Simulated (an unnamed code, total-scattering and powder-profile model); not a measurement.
# Mn₂InMo₄: G(r) from the structure

Space group R-3m (no. 166), a = 3.5636 Å, c = 33.2445 Å.

```
site  atom    x    y       z
  3a    In    0    0       0
  6c    Mo    0    0  0.7365
  6c    Mo    0    0  0.8616
  6c    Mn  2/3  1/3  0.8960
```

A made-up structure: cell and coordinates come from a PBE relaxation of a made-up starting structure.

Simulated PDF in the usual small-box form: Gaussian pair peaks weighted by bi bj/⟨b⟩² (atomic numbers for X-rays), the baseline −4πρ₀r, resolution damping and a Fourier cut at Qmax. Settings: X-ray weights (bi = Z), Uiso In 0.0083, Mo 0.0113, Mn 0.0116 Å², Qmax 25 Å⁻¹, Qdamp 0.045 Å⁻¹, Qbroad 0.02 Å⁻¹, δ₂ 2 Å², r up to 12.0 Å.

Predict G(r) up to 12 Å.

| maximum (Å) | G (Å⁻²) | heaviest pairs near it |
| --- | --- | --- |
| 2.35 | 1.7 | Mo–Mn 2.352 Å, 3 per Mo on average |
| 3.08 | 2.3 | In–Mo 3.102 Å, 6 per In on average; Mo–Mo 3.071 Å, 3 per Mo on average |
| 3.57 | 3.4 | Mo–Mo 3.564 Å, 6 per Mo on average; In–In 3.564 Å, 6 per In on average; Mo–Mn 3.657 Å, 1.5 per Mo on average |
| 4.19 | -0.6 | Mo–Mn 4.269 to 4.271 Å, 3 per Mo on average; Mo–Mo 4.159 Å, 1 per Mo on average |

Weights bi bj/⟨b⟩² an atom pair: In–In 1.65, In–Mo 1.41, In–Mn 0.84, Mo–Mo 1.21, Mo–Mn 0.72, Mn–Mn 0.43.

Further pairs under 3.3 Å, not among the heaviest above: Mo–Mo 2.787 Å, 1.5 per Mo.

Maxima of clear prominence from the shortest distance on, r in Å (G in Å⁻²): 2.35 (1.7), 3.08 (2.3), 3.57 (3.4), 4.19 (-0.6), 4.67 (0.1), 5.85 (4.0), 7.67 (3.1), 8.45 (1.9), 9.37 (2.6), 10.49 (2.7), 11.17 (1.6), 11.61 (1.3).

Measured cost: 2 min on 4 threads of AMD EPYC 9B45 (Zen 5), shared host (unnamed code, cell relaxation, PBE, spin-polarised, Mn2InMo4, 7 atoms, k-mesh 9×9×9, cutoff 420 eV).

[Logs are printed without paths, hosts, clocks, repeated set-up lines and the standing remarks that a program may print on its own settings, such as how far it seeks lower states.]

[A formula made up here can match a known compound.]
